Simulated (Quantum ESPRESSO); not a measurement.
**CsNiCl3: which magnetic order is lowest**

Aim: find out which collinear order of CsNiCl3 costs least.

Program: Quantum ESPRESSO 7.5. Level of theory: LDA; plane waves with GBRV 1.5 LDA potentials, no spin-orbit coupling. Results are calculated unless marked as measured.

### Step 1. Set-up

It takes space group P6_3/mmc (No. 194, hexagonal). Conventional cell: a = 7.118 Å, b = 7.118 Å, c = 5.909 Å, α = 90.00°, β = 90.00°, γ = 120.00°. Nearest to Cs lie 12 Cl at 3.56 to 3.69 Å. Ni has 6 Cl at 2.41 Å nearest. Cl has 2 Ni at 2.41 Å and 4 Cs at 3.56 to 3.69 Å nearest. Farther neighbours and most contacts between anions are not listed.

The cell comes from the Crystallography Open Database.

### Step 2. Run 1, typed as ferro ++

The signs are those of the starting moments on the seeded atoms, the atoms that are given a moment.

pw.in

```
&CONTROL
  calculation = 'scf'
  prefix = 'pwscf'
  outdir = './tmp'
  pseudo_dir = './pseudo'
  disk_io = 'nowf'
/
&SYSTEM
  ibrav = 0
  celldm(1) = 8
  nat = 10
  ntyp = 3
  ecutwfc = 40
  ecutrho = 280
  nbnd = 64
  occupations = 'smearing'
  smearing = 'fd'
  degauss = 0.00367493
  nspin = 2
  starting_magnetization(1) = 0
  starting_magnetization(2) = 0.1111
  starting_magnetization(3) = 0
/
&ELECTRONS
  conv_thr = 2d-08
  electron_maxstep = 150
  mixing_beta = 0.3
/
ATOMIC_SPECIES
Cs    132.9055 cs_lda_v1.uspp.F.UPF
Ni     58.6934 ni_lda_v1.4.uspp.F.UPF
Cl     35.4500 cl_lda_v1.4.uspp.F.UPF
CELL_PARAMETERS alat
   1.6815019272686    0.0000000000000    0.0000000000000
  -0.8407509636343    1.4562233855177    0.0000000000000
   0.0000000000000    0.0000000000000    1.3956808509189
ATOMIC_POSITIONS crystal
Cs      0.3333333333    0.6666666667    0.7500000000
Cs      0.6666666667    0.3333333333    0.2500000000
Ni      0.0000000000    0.0000000000    0.0000000000
Ni      0.0000000000    0.0000000000    0.5000000000
Cl      0.1543200000    0.3086400000    0.2500000000
Cl      0.8456800000    0.1543200000    0.7500000000
Cl      0.6913600000    0.8456800000    0.2500000000
Cl      0.8456800000    0.6913600000    0.7500000000
Cl      0.1543200000    0.8456800000    0.2500000000
Cl      0.3086400000    0.1543200000    0.7500000000
K_POINTS automatic
4 4 4 0 0 0
```

Command:

```
OMP_NUM_THREADS=1 mpirun -n 4 pw.x -nk 4 -in pw.in > pw.out
```

What it wrote:

```text
Program PWSCF v.7.5 starts

     Message from routine setup:
     using ibrav=0 with symmetry is DISCOURAGED, use correct ibrav instead

     K-points division:     npool     =       4
     Subspace diagonalization in iterative solution of the eigenvalue problem:

     G-vector sticks info
     --------------------
     sticks:   dense  smooth     PW     G-vecs:    dense   smooth      PW
     Sum        3481    1993    559               138383    59757    8909

     Using Slab Decomposition

     bravais-lattice index     =            0
     lattice parameter (alat)  =       8.0000  a.u.
     unit-cell volume          =    1749.7720 (a.u.)^3
     number of atoms/cell      =           10
     number of atomic types    =            3
     number of electrons       =        96.00
     number of Kohn-Sham states=           64
     kinetic-energy cutoff     =      40.0000  Ry
     charge density cutoff     =     280.0000  Ry
     scf convergence threshold =      2.0E-08
     mixing beta               =       0.3000
     number of iterations used =            8  plain     mixing
     Exchange-correlation=  SLA  PZ   NOGX NOGC
                           (   1   1   0   0   0   0   0)

     celldm(1)=   8.000000  celldm(2)=   0.000000  celldm(3)=   0.000000
     celldm(4)=   0.000000  celldm(5)=   0.000000  celldm(6)=   0.000000

     crystal axes: (cart. coord. in units of alat)
               a(1) = (   1.681502   0.000000   0.000000 )
               a(2) = (  -0.840751   1.456223   0.000000 )
               a(3) = (   0.000000   0.000000   1.395681 )

     reciprocal axes: (cart. coord. in units 2 pi/alat)
               b(1) = (  0.594706  0.343354 -0.000000 )
               b(2) = (  0.000000  0.686708  0.000000 )
               b(3) = (  0.000000 -0.000000  0.716496 )

     PseudoPot. # 1 for Cs read from file:
     cs_lda_v1.uspp.F.UPF
     Pseudo is Ultrasoft + core correction, Zval =  9.0
     Generated by new atomic code, or converted to UPF format
     Using radial grid of  905 points,  6 beta functions with:
                l(1) =   0
                l(2) =   0
                l(3) =   1
                l(4) =   1
                l(5) =   2
                l(6) =   2
     Q(r) pseudized with  6 coefficients,  rinner =    1.500   1.500   1.500
                                                       1.500   1.500

     PseudoPot. # 2 for Ni read from file:
     ni_lda_v1.4.uspp.F.UPF
     Pseudo is Ultrasoft + core correction, Zval = 18.0
     Generated by new atomic code, or converted to UPF format
     Using radial grid of  865 points,  6 beta functions with:
                l(1) =   0
                l(2) =   0
                l(3) =   1
                l(4) =   1
                l(5) =   2
                l(6) =   2
     Q(r) pseudized with 10 coefficients,  rinner =    0.980   0.980   0.980
                                                       0.980   0.980

     PseudoPot. # 3 for Cl read from file:
     cl_lda_v1.4.uspp.F.UPF
     Pseudo is Ultrasoft + core correction, Zval =  7.0
     Generated by new atomic code, or converted to UPF format
     Using radial grid of  909 points,  6 beta functions with:
                l(1) =   0
                l(2) =   0
                l(3) =   1
                l(4) =   1
                l(5) =   2
                l(6) =   2
     Q(r) pseudized with  8 coefficients,  rinner =    1.300   1.300   1.300
                                                       1.300   1.300

     atomic species   valence    mass     pseudopotential
     Cs                9.00   132.90550     Cs( 1.00)
     Ni               18.00    58.69340     Ni( 1.00)
     Cl                7.00    35.45000     Cl( 1.00)

     Starting magnetic structure
     atomic species   magnetization
     Cs              0.000
     Ni              0.111
     Cl              0.000

     24 Sym. Ops., with inversion, found (12 have fractional translation)

   Cartesian axes

     site n.     atom                  positions (alat units)
         1        Cs     tau(   1) = (  -0.0000000   0.9708156   1.0467606  )
         2        Cs     tau(   2) = (   0.8407510   0.4854078   0.3489202  )
         3        Ni     tau(   3) = (   0.0000000   0.0000000   0.0000000  )
         4        Ni     tau(   4) = (   0.0000000   0.0000000   0.6978404  )
         5        Cl     tau(   5) = (   0.0000000   0.4494488   0.3489202  )
         6        Cl     tau(   6) = (   1.2922679   0.2247244   1.0467606  )
         7        Cl     tau(   7) = (   0.4515169   1.2314990   0.3489202  )
         8        Cl     tau(   8) = (   0.8407510   1.0067746   1.0467606  )
         9        Cl     tau(   9) = (  -0.4515169   1.2314990   0.3489202  )
        10        Cl     tau(  10) = (   0.3892341   0.2247244   1.0467606  )

     number of k points=    12  Fermi-Dirac smearing, width (Ry)=  0.0037
                       cart. coord. in units 2pi/alat
        k(    1) = (   0.0000000   0.0000000   0.0000000), wk =   0.0156250
        k(    2) = (   0.0000000   0.0000000   0.1791240), wk =   0.0312500
        k(    3) = (   0.0000000   0.0000000  -0.3582481), wk =   0.0156250
        k(    4) = (   0.0000000   0.1716770   0.0000000), wk =   0.0937500
        k(    5) = (   0.0000000   0.1716770   0.1791240), wk =   0.1875000
        [... 7 further k-points ...]

     Dense  grid:   138383 G-vectors     FFT dimensions: (  72,  72,  60)

     Smooth grid:    59757 G-vectors     FFT dimensions: (  60,  60,  48)

     Check: negative core charge=   -0.000003
     Generating pointlists ...
     new r_m :   0.3471 (alat units)  2.7770 (a.u.) for type    1
     new r_m :   0.2347 (alat units)  1.8777 (a.u.) for type    2
     new r_m :   0.2347 (alat units)  1.8777 (a.u.) for type    3

     Initial potential from superposition of free atoms

     starting charge      91.9363, renormalised to      96.0000

     negative rho (up, down):  4.535E-02 4.535E-02
     Starting wfcs are   76 randomized atomic wfcs

     Self-consistent Calculation

     iteration #  1     ecut=    40.00 Ry     beta= 0.30
     Davidson diagonalization with overlap
     ethr =  1.00E-02,  avg # of iterations =  4.9

     negative rho (up, down):  4.446E-02 4.416E-02

     total energy              =   -1010.64223398 Ry
     estimated scf accuracy    <      10.21679119 Ry

     total magnetization       =     4.06 Bohr mag/cell
     absolute magnetization    =     4.34 Bohr mag/cell

     iteration #  2     ecut=    40.00 Ry     beta= 0.30
     Davidson diagonalization with overlap
     ethr =  1.00E-02,  avg # of iterations =  3.0

     negative rho (up, down):  4.378E-02 4.333E-02

     total energy              =   -1011.85924492 Ry
     estimated scf accuracy    <       8.36711369 Ry

     total magnetization       =     1.91 Bohr mag/cell
     absolute magnetization    =     2.01 Bohr mag/cell

     iteration #  3     ecut=    40.00 Ry     beta= 0.30
     Davidson diagonalization with overlap
     ethr =  8.72E-03,  avg # of iterations =  2.0

     negative rho (up, down):  4.315E-02 4.246E-02

     total energy              =   -1013.00097737 Ry
     estimated scf accuracy    <       0.45741632 Ry

     total magnetization       =     4.00 Bohr mag/cell
     absolute magnetization    =     4.11 Bohr mag/cell

     [... further iterations left out ...]

     iteration # 11     ecut=    40.00 Ry     beta= 0.30
     Davidson diagonalization with overlap
     ethr =  6.54E-09,  avg # of iterations =  2.0

     negative rho (up, down):  4.266E-02 4.105E-02

     total energy              =   -1013.04247934 Ry
     estimated scf accuracy    <       0.00000019 Ry

     total magnetization       =     4.00 Bohr mag/cell
     absolute magnetization    =     4.14 Bohr mag/cell

     iteration # 12     ecut=    40.00 Ry     beta= 0.30
     Davidson diagonalization with overlap
     ethr =  2.00E-10,  avg # of iterations =  4.5

     negative rho (up, down):  4.266E-02 4.105E-02

     total energy              =   -1013.04247954 Ry
     estimated scf accuracy    <       0.00000025 Ry

     total magnetization       =     4.00 Bohr mag/cell
     absolute magnetization    =     4.14 Bohr mag/cell

     iteration # 13     ecut=    40.00 Ry     beta= 0.30
     Davidson diagonalization with overlap
     ethr =  2.00E-10,  avg # of iterations =  2.0

     negative rho (up, down):  4.266E-02 4.105E-02

     total energy              =   -1013.04247959 Ry
     estimated scf accuracy    <       0.00000004 Ry

     total magnetization       =     4.00 Bohr mag/cell
     absolute magnetization    =     4.14 Bohr mag/cell

     iteration # 14     ecut=    40.00 Ry     beta= 0.30
     Davidson diagonalization with overlap
     ethr =  4.10E-11,  avg # of iterations =  2.7

     negative rho (up, down):  4.266E-02 4.105E-02

     Magnetic moment per site  (integrated on atomic sphere of radius R)
     atom   1 (R=0.347)  charge=  7.3875  magn=  0.0062
     atom   2 (R=0.347)  charge=  7.3875  magn=  0.0062
     atom   3 (R=0.235)  charge= 16.3006  magn=  1.4208
     atom   4 (R=0.235)  charge= 16.3006  magn=  1.4208
     atom   5 (R=0.235)  charge=  5.2225  magn=  0.1502
     atom   6 (R=0.235)  charge=  5.2225  magn=  0.1502
     atom   7 (R=0.235)  charge=  5.2225  magn=  0.1502
     atom   8 (R=0.235)  charge=  5.2225  magn=  0.1502
     atom   9 (R=0.235)  charge=  5.2225  magn=  0.1502
     atom  10 (R=0.235)  charge=  5.2225  magn=  0.1502

     End of self-consistent calculation

     [... lines left out ...]
     the Fermi energy is     4.9532 ev

!    total energy              =   -1013.04247964 Ry
     estimated scf accuracy    <          2.2E-09 Ry
     smearing contrib. (-TS)   =      -0.00004513 Ry
     internal energy E=F+TS    =   -1013.04243451 Ry

     The total energy is F=E-TS. E is the sum of the following terms:
     one-electron contribution =    -904.63802184 Ry
     hartree contribution      =     486.20504009 Ry
     xc contribution           =    -186.84236562 Ry
     ewald contribution        =    -407.76708713 Ry

     total magnetization       =     4.00 Bohr mag/cell
     absolute magnetization    =     4.14 Bohr mag/cell

     convergence has been achieved in  14 iterations

=------------------------------------------------------------------------------=
   JOB DONE.
=------------------------------------------------------------------------------=
```

Run time: 66 s. Hardware: 4 MPI ranks of Intel Xeon 6975P-C (Granite Rapids), shared host; peak memory 1.1 GiB; 4.4 min of CPU time.

Spin moment in the atom's sphere by atom:

| atom | spin moment in the atom's sphere (μB) |
| --- | --- |
| Cs1 | 0.01 |
| Cs2 | 0.01 |
| Ni3 | 1.42 |
| Ni4 | 1.42 |
| Cl5 | 0.15 |
| Cl6 | 0.15 |
| Cl7 | 0.15 |
| Cl8 | 0.15 |
| Cl9 | 0.15 |
| Cl10 | 0.15 |

Numbers from this step:

* smearing term TS: 6.14e-4 eV
* magnetization: 4 μB
* absolute magnetization: 4.141 μB
* final state: ferromagnetic

Spin density in the ab plane at fractional z = 0.250, with atoms of Cs and Cl within 0.2 Å of it.

Ten even steps from '_' (-0.52 × 1e-2 e/Å³) to '@' (8.92 × 1e-2 e/Å³), each cell a mean:
```
____::++==..________________..++==..____
__--%%##--....__________....--@@##..____
::##**__==--..______..::--::..@@++..____
--++--==**--..____..::==**----++::______
......==--....____..::==--......________
____........______........______________
______..____________..__________________
________________________________________
________......__________________________
______..::::..__________________________
____..--++--..__________________________
____..++++::____________________________
____....::______________________________
..====--==..____________________________
::##@@##--______________________________
::====::..______________________________
________________________________________
________________________________________
______......__________________......____
```
Columns run along a (7.1 Å), rows up along b (7.1 Å). Atoms in or near the plane, at fractional coordinates: Cs at (0.67, 0.33), Cl at (0.15, 0.31), Cl at (0.69, 0.85), Cl at (0.15, 0.85).

Valence density in the ab plane at fractional z = 0.250, with atoms of Cs and Cl within 0.2 Å of it. It is the smooth field of the valence electrons, not physical close to the nuclei.

Ten even steps from '0' (0.0 e/Å³) to '9' (1.7 e/Å³), each cell a mean:
```
11367631000014775210
14889831000159897210
37608720001384095201
49768310001596772101
48973100001589731001
24421000001343200001
11100000000111000000
00000000000000000000
00000000000000111000
00011210000013443100
01256521000146565200
13799831001453355100
27718720003535363100
49649410014533541001
48985100014665410001
35531000012442100001
12110000001110000001
11000000000000000000
00112210000001222110
```
Columns run along a (7.1 Å), rows up along b (7.1 Å). Atoms in or near the plane, at fractional coordinates: Cs at (0.67, 0.33), Cl at (0.15, 0.31), Cl at (0.69, 0.85), Cl at (0.15, 0.85).

[end of part 1 of 2]

[Logs and program files are shortened in this print: banners, set-up blocks, solver, clock and traceback lines can be left out without a mark of their own.]

[Logs are printed without paths, hosts, clocks, repeated set-up lines and the standing remarks that a program may print on its own settings, such as how far it seeks lower states.]

[Hosts, paths, dates, database ids (printed as entryN), source tags and the programs' standing remarks are cut or masked in the printed files.]

[Where a cell is said to come from a database of computed structures, the database is the Materials Project.]
